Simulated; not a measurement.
# Simulated STM of Nb(100)-p(2x2)-C, top site

What would an STM show on Nb(100)-p(2x2)-C, top site at several biases?

Program: an electronic-structure code. Level of theory: plane-wave DFT, LDA, built-in PAW, in the first sound run; inputs show where later runs differ. Results are calculated unless marked as measured.

## 1. The structure

The cell holds 21 atoms: 20 Nb and 1 C. Cell: a = 6.600 Å, b = 6.600 Å, c = 26.048 Å, α = 90.0°, β = 90.0°, γ = 90.0°. Vacuum lies along c.

## 2. Relaxation

The structure is relaxed first, because levels and dipoles at a surface follow the positions of the outer atoms.

input.yaml reads:

```yaml
crystal:
  lattice:
    - [6.6, 0.0, 0.0]
    - [0.0, 6.6, 0.0]
    - [0.0, 0.0, 26.0475293665]
  atoms:
    - { symbol: Nb, position: [0.0, 0.0, 0.3263265349] }
    - { symbol: Nb, position: [0.0, 0.5, 0.3263265349] }
    - { symbol: Nb, position: [0.5, 0.0, 0.3263265349] }
    - { symbol: Nb, position: [0.5, 0.5, 0.3263265349] }
    - { symbol: Nb, position: [0.25, 0.25, 0.389672274] }
    - { symbol: Nb, position: [0.25, 0.75, 0.389672274] }
    - { symbol: Nb, position: [0.75, 0.25, 0.389672274] }
    - { symbol: Nb, position: [0.75, 0.75, 0.389672274] }
    - { symbol: Nb, position: [0.0, 0.0, 0.4530180131] }
    - { symbol: Nb, position: [0.0, 0.5, 0.4530180131] }
    - { symbol: Nb, position: [0.5, 0.0, 0.4530180131] }
    - { symbol: Nb, position: [0.5, 0.5, 0.4530180131] }
    - { symbol: Nb, position: [0.25, 0.25, 0.5163637522] }
    - { symbol: Nb, position: [0.25, 0.75, 0.5163637522] }
    - { symbol: Nb, position: [0.75, 0.25, 0.5163637522] }
    - { symbol: Nb, position: [0.75, 0.75, 0.5163637522] }
    - { symbol: Nb, position: [0.0, 0.0, 0.5797094914] }
    - { symbol: Nb, position: [0.0, 0.5, 0.5797094914] }
    - { symbol: Nb, position: [0.5, 0.0, 0.5797094914] }
    - { symbol: Nb, position: [0.5, 0.5, 0.5797094914] }
    - { symbol: C, position: [0.0, 0.0, 0.6736734651] }
kpoints:
  mp_grid: { grid: [4, 4, 1] }
hamiltonian:
  xc: lda
scf:
  occupations: { method: fermi_dirac, width: 0.1 }
  convergence: { dr2_threshold: 1.0e-08 }
efield:
  axis: 3
  dipole_correction: true
  ramp_position: 0.97
  ramp_width: 0.06
relax:
  f_tol: 0.015
  max_steps: 90
  constraints: [{ sites: [0, 1, 2, 3, 4, 5, 6, 7] }]
output:
  write_potential: true
  write_density: true
  volumetric_format: npy
```

On the command line:

```console
$ dft run input.yaml --threads 4 --pin off --max-ram 6144MiB --backend cpu --events-out ev --progress --plain --runs-dir out
```

Numbers of over 12 decimals in the logs are rounded to 6 here.

The log of the run:

```text
Engine: dft, aarch64-unknown-linux-gnu
Pseudopotentials: kind: paw
Pseudopotential: Nb, paw, valence charge 13, recommended cutoff 420 eV (normal), Nb.paw
Pseudopotential: C, paw, valence charge 4, recommended cutoff 420 eV (normal), C.paw
Functional definition: SPW92
  exchange = slater_x
  correlation = pw_c
Crystal: 21 atoms, lattice volume = 1134.630 Å³
Basis set: ecut = 420 eV, 22071 PW (Γ)
Bands: 159, of which v1, the nominal top of the filled ones, is band 132 counted from 1 (131 counted from 0)
Symmetry: 8 space group operations
Space group: P4mm (ITA 99), of the structure as read, at distance tolerance 1.0e-4 Å
k-points: 6 of 16
Non-local potential: Nb, projectors of the file, l = 0: 3, l = 1: 2, l = 2: 2, l = 3: 1
Non-local potential: C, projectors of the file, l = 0: 2, l = 1: 2, l = 2: 1
PAW form: soft (Blöchl's): semilocal exchange-correlation on the pseudo side does not see the compensation charge
PAW frozen core: Nb, regenerated for the run's functional, and the local potential with it (the file was generated under x = pbe(κ = 0.804, μ = 0.219515), c = pbe(β = 0.066725))
PAW frozen core: C, regenerated for the run's functional, and the local potential with it (the file was generated under x = pbe(κ = 0.804, μ = 0.219515), c = pbe(β = 0.066725))
PAW one-centre angular grid: Nb, 590 points (default); XC on 64 Gauss nodes
PAW one-centre angular grid: C, 110 points (default); XC on 64 Gauss nodes
Initial density: superposition of atomic densities (neutral atoms: chi_scale 0, normalization atom), corrected by the library's trained network
Initial wavefunctions: pseudopotential atomic-orbital guess
Functional: x = slater, c = lda
SCF iter   1: F=—  HF=-89073.082638 eV  |F-HF|=—  |Δ(HF+E_count)|=         —  Δρ=1.44e-2  dr2=2.10e1  ethr=1.77e-3  p=-0.381 e·Å  D=-6.07e-2 V/Å  ΔV_dip=1.58 eV  dr2_dipole=6.10e-1  V_vac-E_F(+/−)=5.85/4.27 eV  ⟨swp⟩=12.3  Hψ=4821  notcnv=0
efield: sawtooth ramp at fractional position 0.9700 (set: `efield.ramp_position`, or a place that a band, a saddle search or an elastic batch's reference lends), width 0.0600; the density the first Hamiltonian is built on has a dipole p = -0.381 e·Å; the dipole correction subtracts the counter field D = -6.07e-2 V/Å, which shifts the + side's vacuum level by +1.58 eV against the − side's; the planar-averaged density in the ramp window peaks in size at 3.4e-5 e/Å³
preconditioner: auto → LDOS  [metal: Δε(μ)=0.012 eV  Ē_g=2.972 eV  σ=0.100 eV  W_gap=0.03  n_scr=172 (ndim 8)  ℏωp=11.2 eV  f_vac=0.577  D(μ)=30.29/eV (n_scr^D=222)  β→1.0]
SCF iter   2: F=—  HF=-89072.638294 eV  |F-HF|=—  |Δ(HF+E_count)|=   4.44e-1  Δρ=7.05e-3  dr2=3.41e0  ethr=1.77e-3  p=-0.368 e·Å  D=-5.88e-2 V/Å  ΔV_dip=1.53 eV  dr2_dipole=3.91e-2  V_vac-E_F(+/−)=5.44/3.91 eV  ⟨swp⟩=3.0  Hψ=1641  notcnv=0
SCF iter   3: F=—  HF=-89072.464270 eV  |F-HF|=—  |Δ(HF+E_count)|=   1.74e-1  Δρ=1.87e-3  dr2=1.90e-1  ethr=1.29e-3  p=-0.360 e·Å  D=-5.74e-2 V/Å  ΔV_dip=1.49 eV  dr2_dipole=6.94e-3  V_vac-E_F(+/−)=5.50/4.01 eV  ⟨swp⟩=2.8  Hψ=1091  notcnv=0
SCF iter   4: F=—  HF=-89072.470277 eV  |F-HF|=—  |Δ(HF+E_count)|=   6.01e-3  Δρ=6.73e-4  dr2=2.00e-2  ethr=7.19e-5  p=-0.358 e·Å  D=-5.70e-2 V/Å  ΔV_dip=1.49 eV  dr2_dipole=6.69e-4  V_vac-E_F(+/−)=5.46/3.98 eV  ⟨swp⟩=2.2  Hψ=1159  notcnv=0
SCF iter   5: F=—  HF=-89072.469755 eV  |F-HF|=—  |Δ(HF+E_count)|=   5.22e-4  Δρ=3.12e-4  dr2=3.23e-3  ethr=7.56e-6  p=-0.357 e·Å  D=-5.69e-2 V/Å  ΔV_dip=1.48 eV  dr2_dipole=1.40e-4  V_vac-E_F(+/−)=5.45/3.97 eV  ⟨swp⟩=2.0  Hψ=1286  notcnv=0
SCF iter   6: F=—  HF=-89072.469780 eV  |F-HF|=—  |Δ(HF+E_count)|=   2.44e-5  Δρ=8.51e-5  dr2=3.05e-4  ethr=1.22e-6  p=-0.356 e·Å  D=-5.68e-2 V/Å  ΔV_dip=1.48 eV  dr2_dipole=1.88e-8  V_vac-E_F(+/−)=5.45/3.97 eV  ⟨swp⟩=2.3  Hψ=1319  notcnv=0
SCF iter   7: F=—  HF=-89072.469816 eV  |F-HF|=—  |Δ(HF+E_count)|=   3.60e-5  Δρ=4.25e-5  dr2=5.61e-5  ethr=1.16e-7  p=-0.356 e·Å  D=-5.68e-2 V/Å  ΔV_dip=1.48 eV  dr2_dipole=1.63e-6  V_vac-E_F(+/−)=5.45/3.97 eV  ⟨swp⟩=2.8  Hψ=1563  notcnv=0
SCF iter   8: F=—  HF=-89072.469812 eV  |F-HF|=—  |Δ(HF+E_count)|=   3.85e-6  Δρ=1.16e-5  dr2=3.70e-6  ethr=2.13e-8  p=-0.356 e·Å  D=-5.68e-2 V/Å  ΔV_dip=1.48 eV  dr2_dipole=4.11e-9  V_vac-E_F(+/−)=5.45/3.97 eV  ⟨swp⟩=2.3  Hψ=1317  notcnv=0
SCF iter   9: F=—  HF=-89072.469353 eV  |F-HF|=—  |Δ(HF+E_count)|=   4.59e-4  Δρ=3.72e-6  dr2=4.20e-7  ethr=1.40e-9  p=-0.356 e·Å  D=-5.68e-2 V/Å  ΔV_dip=1.48 eV  dr2_dipole=6.80e-11  V_vac-E_F(+/−)=5.45/3.97 eV  ⟨swp⟩=2.7  Hψ=1350  notcnv=0
SCF iter  10: F=—  HF=-89072.469353 eV  |F-HF|=—  |Δ(HF+E_count)|=   5.89e-8  Δρ=1.21e-6  dr2=3.85e-8  ethr=1.59e-10  p=-0.356 e·Å  D=-5.68e-2 V/Å  ΔV_dip=1.48 eV  dr2_dipole=8.56e-11  V_vac-E_F(+/−)=5.45/3.97 eV  ⟨swp⟩=3.3  Hψ=1912  notcnv=0
SCF iter  11: F=-89072.469353 eV  HF=-89072.469353 eV  |F-HF|=1.57e-9  |Δ(HF+E_count)|=   1.41e-8  Δρ=4.78e-7  dr2=7.20e-9  ethr=3.79e-12  p=-0.356 e·Å  D=-5.68e-2 V/Å  ΔV_dip=1.48 eV  dr2_dipole=5.88e-12  V_vac-E_F(+/−)=5.45/3.97 eV  ⟨swp⟩=10.5  Hψ=6735  notcnv=0
SCF 1 converged in 11 iterations: F = -89072.469353 eV  dr2 = 7.20e-9
  greatest PAW one-centre occupation: 0.997 electrons in one spin orbital (limit 2), on the Nb atom at site 5 (counted from 0), in its partial waves of l = 0
relax step   1: F+E_penalty+E_count = -89072.46935268 eV  Δ(F+E_penalty+E_count) = +0.000e0 eV  max|allowed force component| = 3.912e0 eV/Å  Δτ_max = 0.0000 Å  (11 SCF iters, accepted)
Initial density: handed on by an earlier stage of this run
Initial wavefunctions: those handed on with the density
SCF iter   1: F=—  HF=-89074.447614 eV  |F-HF|=—  |Δ(HF+E_count)|=         —  Δρ=1.29e-2  dr2=1.52e1  ethr=3.10e-3  p=-0.356 e·Å  D=-5.68e-2 V/Å  ΔV_dip=1.48 eV  dr2_dipole=5.44e0  V_vac-E_F(+/−)=5.53/4.05 eV  ⟨swp⟩=3.8  Hψ=1824  notcnv=0
efield: sawtooth ramp at fractional position 0.9700 (set: `efield.ramp_position`, or a place that a band, a saddle search or an elastic batch's reference lends), width 0.0600; the density the first Hamiltonian is built on has a dipole p = -0.356 e·Å; the dipole correction subtracts the counter field D = -5.68e-2 V/Å, which shifts the + side's vacuum level by +1.48 eV against the − side's; the planar-averaged density in the ramp window peaks in size at 8.2e-7 e/Å³
preconditioner: auto → LDOS  [metal: Δε(μ)=0.046 eV  Ē_g=2.952 eV  σ=0.100 eV  W_gap=0.11  n_scr=172 (ndim 8)  ℏωp=11.2 eV  f_vac=0.578  D(μ)=28.54/eV (n_scr^D=164)  β→1.0]
[...]
SCF iter   1: F=—  HF=-89075.557399 eV  |F-HF|=—  |Δ(HF+E_count)|=         —  Δρ=6.14e-4  dr2=1.09e-2  ethr=4.20e-5  p=-0.285 e·Å  D=-4.54e-2 V/Å  ΔV_dip=1.18 eV  dr2_dipole=3.82e-4  V_vac-E_F(+/−)=5.17/3.99 eV  ⟨swp⟩=2.0  Hψ=1599  notcnv=0
efield: sawtooth ramp at fractional position 0.9700 (set: `efield.ramp_position`, or a place that a band, a saddle search or an elastic batch's reference lends), width 0.0600; the density the first Hamiltonian is built on has a dipole p = -0.285 e·Å; the dipole correction subtracts the counter field D = -4.54e-2 V/Å, which shifts the + side's vacuum level by +1.18 eV against the − side's; the planar-averaged density in the ramp window peaks in size at 4.5e-7 e/Å³
preconditioner: auto → LDOS  [metal: Δε(μ)=0.038 eV  Ē_g=3.083 eV  σ=0.100 eV  W_gap=0.09  n_scr=172 (ndim 8)  ℏωp=11.2 eV  f_vac=0.594  D(μ)=25.25/eV (n_scr^D=148)  β→1.0]
SCF iter   2: F=—  HF=-89075.556338 eV  |F-HF|=—  |Δ(HF+E_count)|=   1.06e-3  Δρ=2.27e-4  dr2=8.95e-4  ethr=4.11e-6  p=-0.288 e·Å  D=-4.60e-2 V/Å  ΔV_dip=1.20 eV  dr2_dipole=1.55e-5  V_vac-E_F(+/−)=5.19/3.99 eV  ⟨swp⟩=2.0  Hψ=1579  notcnv=0
SCF iter   3: F=—  HF=-89075.556320 eV  |F-HF|=—  |Δ(HF+E_count)|=   1.73e-5  Δρ=7.46e-5  dr2=1.33e-4  ethr=3.39e-7  p=-0.286 e·Å  D=-4.57e-2 V/Å  ΔV_dip=1.19 eV  dr2_dipole=8.24e-7  V_vac-E_F(+/−)=5.18/3.99 eV  ⟨swp⟩=3.0  Hψ=1769  notcnv=0
SCF iter   4: F=—  HF=-89075.556292 eV  |F-HF|=—  |Δ(HF+E_count)|=   2.84e-5  Δρ=1.97e-5  dr2=9.86e-6  ethr=5.04e-8  p=-0.286 e·Å  D=-4.57e-2 V/Å  ΔV_dip=1.19 eV  dr2_dipole=1.61e-8  V_vac-E_F(+/−)=5.18/3.99 eV  ⟨swp⟩=3.0  Hψ=1737  notcnv=0
SCF iter   5: F=—  HF=-89075.555839 eV  |F-HF|=—  |Δ(HF+E_count)|=   4.53e-4  Δρ=5.26e-6  dr2=3.56e-7  ethr=3.74e-9  p=-0.286 e·Å  D=-4.57e-2 V/Å  ΔV_dip=1.19 eV  dr2_dipole=4.90e-9  V_vac-E_F(+/−)=5.18/3.99 eV  ⟨swp⟩=2.2  Hψ=1541  notcnv=0
SCF iter   6: F=—  HF=-89075.555840 eV  |F-HF|=—  |Δ(HF+E_count)|=   1.00e-6  Δρ=1.59e-6  dr2=4.95e-8  ethr=1.35e-10  p=-0.286 e·Å  D=-4.57e-2 V/Å  ΔV_dip=1.19 eV  dr2_dipole=3.63e-10  V_vac-E_F(+/−)=5.18/3.99 eV  ⟨swp⟩=2.7  Hψ=1582  notcnv=0
SCF iter   7: F=-89075.555840 eV  HF=-89075.555840 eV  |F-HF|=7.93e-9  |Δ(HF+E_count)|=   2.75e-8  Δρ=4.71e-7  dr2=3.27e-9  ethr=3.79e-12  p=-0.286 e·Å  D=-4.56e-2 V/Å  ΔV_dip=1.19 eV  dr2_dipole=6.71e-11  V_vac-E_F(+/−)=5.18/3.99 eV  ⟨swp⟩=10.3  Hψ=6896  notcnv=0
SCF 7 converged in 7 iterations: F = -89075.555840 eV  dr2 = 3.27e-9
relax step   7: F+E_penalty+E_count = -89075.55583990 eV  Δ(F+E_penalty+E_count) = -6.245e-4 eV  max|allowed force component| = 1.405e-2 eV/Å  Δτ_max = 0.0108 Å  (7 SCF iters, accepted)
NSCF: frozen V_eff on 6 k-points
the band table was solved once a step of the walk had ended and its energy, with any forces and stress, was formed, with the checks that follow a solve (3886 applications of the Hamiltonian). They found nothing against the state; the energy, forces and stress were not computed again (output.eigenvalues in the input reference)
WARN: The output density's exchange-correlation potential varies sharply where the density is thin. Do not read a vacuum level from v_tot or v_xc, or from such a field of the output density. On a cell that repeats whose density bears no net charge and no dipole along the vacuum's axis use v_es (v_loc + v_h of the components); under efield.dipole_correction with no amplitude use v_es + v_field, which holds any externa [...]
SCF converged after 7 iterations
Free energy (F): -89075.555840 eV
Harris-Foulkes:  -89075.555840 eV  (|F-HF|=7.93e-9)
Internal energy: -89074.716313 eV  (E = F + TS)
E sigma→0 (E₀):  -89075.136077 eV
Entropy (-TS):   -0.839527 eV (-39.977 meV/atom)
Fermi energy:    2.642642 eV
Dipole field:    D = -0.045645 V/Å  (p = -0.286212 e·Å, saw-weighted, corrected)
Work function:   Φ+ = 5.1787 eV   Φ− = 3.9898 eV
Levels:          The Fermi level and band energies are counted from a zero that moves with the ramp; work functions are not
--- Per-component energies (eV) ---
  E_band       = -5325.909830
  E_kinetic    = 7971.809762
  E_local      = -313450.293110  (includes V_loc(G=0)·N_el)
  E_nonlocal   = 2534.617922
  E_hartree    = 152075.681348
  E_xc         = -3516.147655
  E_vxc        = -4285.638867  (∫ρ·V_xc dr)
  E_paw        = -59397.603635  (= ΣΔE_a)
  E_vpaw       = -2232.808765  (= ΣTr[D̂ρ^β])
  E_aug_tail   = 0.000123  (compensation charges beyond the density's cutoff)
  E_efield     = 0.006532  (sawtooth field / dipole correction)
  E_vefield    = -14.954959  (∫n·V_field dr)
  E_ewald      = 124698.635681
  E_core_change = 8.576719  (= ΣΔE_core)
  E_smearing   = -0.839527  (= −TS)
  E_closure    = -0.000000  (closes the sum)
  Σ components = -89075.555840   (vs F -89075.555840, Δ=0.00e0)
--- Forces (eV/Å), atoms counted from 1 ---
  atom   1  Nb    -0.00000000     0.00000000     1.86043192
  atom   2  Nb    -0.00000000     0.00000000     1.78057008
  atom   3  Nb     0.00000000     0.00000000     1.78057008
  atom   4  Nb     0.00000000     0.00000000     1.67161300
  atom   5  Nb    -0.13302663    -0.13302663    -1.77447712
  atom   6  Nb    -0.13302663     0.13302663    -1.77447712
  atom   7  Nb     0.13302663    -0.13302663    -1.77447712
  atom   8  Nb     0.13302663     0.13302663    -1.77447712
  atom   9  Nb    -0.00000000     0.00000000    -0.00277919
  atom  10  Nb     0.00000000     0.00000000     0.00255388
  atom  11  Nb    -0.00000000     0.00000000     0.00255388
  atom  12  Nb     0.00000000     0.00000000     0.00408265
  atom  13  Nb    -0.00000430    -0.00000430     0.00511351
  atom  14  Nb    -0.00000430     0.00000430     0.00511351
  atom  15  Nb     0.00000430    -0.00000430     0.00511351
  atom  16  Nb     0.00000430     0.00000430     0.00511351
  atom  17  Nb     0.00000000     0.00000000    -0.00001964
  atom  18  Nb     0.00000000     0.00000000    -0.00243191
  atom  19  Nb     0.00000000     0.00000000    -0.00243191
  atom  20  Nb     0.00000000     0.00000000    -0.01404672
  atom  21  C      0.00000000     0.00000000    -0.00299462
  max |Σ_I F_I| component: 2.17e-4 eV/Å
--- Band table (eV; the first three rows and the last of 6) ---
  k-point 0: bands = [... 128 lower, 2.7611, 2.7908, 2.8581, 2.8581, 2.9342, 2.9342, 3.0684, 3.0684, ... 23 higher]
  k-point 1: bands = [... 128 lower, 2.4857, 2.5344, 2.6847, 2.7080, 2.8084, 3.0186, 3.0652, 3.0857, ... 23 higher]
  k-point 2: bands = [... 128 lower, 2.4174, 2.4671, 2.5226, 2.5321, 2.6582, 2.7456, 2.8789, 2.8938, ... 23 higher]
  k-point 5: bands = [... 128 lower, 1.9014, 1.9014, 1.9181, 1.9815, 2.1260, 2.1260, 2.1732, 2.9193, ... 23 higher]
--- Relaxed structure (7 steps of the walk, 7 accepted, 0 SCFs on fresh bases) ---
  F+E_penalty+E_count = -89075.55583990 eV   max|allowed force component| = 1.405e-2 eV/Å
  atoms:
    - { symbol: Nb, position: [0.0, 0.0, 0.326327] }
    - { symbol: Nb, position: [0.0, 0.5, 0.326327] }
    - { symbol: Nb, position: [0.5, 0.0, 0.326327] }
    - { symbol: Nb, position: [0.5, 0.5, 0.326327] }
    - { symbol: Nb, position: [0.25, 0.25, 0.389672] }
    - { symbol: Nb, position: [0.25, 0.750000, 0.389672] }
    - { symbol: Nb, position: [0.750000, 0.25, 0.389672] }
    - { symbol: Nb, position: [0.750000, 0.750000, 0.389672] }
    - { symbol: Nb, position: [0, 0.0, 0.450327] }
    - { symbol: Nb, position: [0, 0.5, 0.450187] }
    - { symbol: Nb, position: [0.5, 0.0, 0.450187] }
    - { symbol: Nb, position: [0.5, 0.5, 0.449288] }
    - { symbol: Nb, position: [0.254125, 0.254125, 0.512699] }
    - { symbol: Nb, position: [0.254125, 0.745875, 0.512699] }
    - { symbol: Nb, position: [0.745875, 0.254125, 0.512699] }
    - { symbol: Nb, position: [0.745875, 0.745875, 0.512699] }
    - { symbol: Nb, position: [0, 0.0, 0.571974] }
    - { symbol: Nb, position: [0, 0.5, 0.568861] }
    - { symbol: Nb, position: [0.5, 0.0, 0.568861] }
    - { symbol: Nb, position: [0.5, 0.5, 0.563705] }
    - { symbol: C, position: [0, 0.0, 0.641078] }
```

Run time: 3.1 min. Hardware: 4 threads of Arm Neoverse V2, shared host; peak memory 3.3 GiB.

Step by step:

```csv
step,energy less that of the first step (eV),largest force component (eV/Å)
1,0.0000,3.9118
2,-1.5340,4.1759
3,-2.5359,1.4382
4,-2.8825,0.7821
5,-3.0609,0.4180
6,-3.0859,0.0892
7,-3.0865,0.0140
```

Forces are held to the 8 operations that the run works with; a distortion that breaks them can't arise in this run.

The atoms that moved most (Å):

```csv
atom,dx,dy,dz,length
C21,0.000,0.000,-0.849,0.849
Nb20,0.000,0.000,-0.417,0.417
Nb18,0.000,0.000,-0.283,0.283
Nb19,0.000,0.000,-0.283,0.283
Nb17,0.000,0.000,-0.201,0.201
Nb16,-0.027,-0.027,-0.095,0.103
Nb15,-0.027,0.027,-0.095,0.103
Nb14,0.027,-0.027,-0.095,0.103
```

Numbers from this step:

```
energy at zero smearing        : -89075.1361 eV
work function, upper face      : 5.179 eV
work function, lower face      : 3.990 eV
dipole along the normal        : -0.2862 e·Å
step between the vacuum levels : 1.189 eV
```

The relaxation took 7 steps and lowered the energy by 3.1 eV; the largest force on the free atoms ends at 0.014 eV/Å.

The work function of the upper face is 5.18 eV.

(Part 1 of 3 ends here.)

[Logs are printed without paths, hosts, clocks, repeated set-up lines and the standing remarks that a program may print on its own settings, such as how far it seeks lower states.]

[Hosts, paths, dates, database ids (printed as entryN), source tags and the programs' standing remarks are cut or masked in the printed files.]
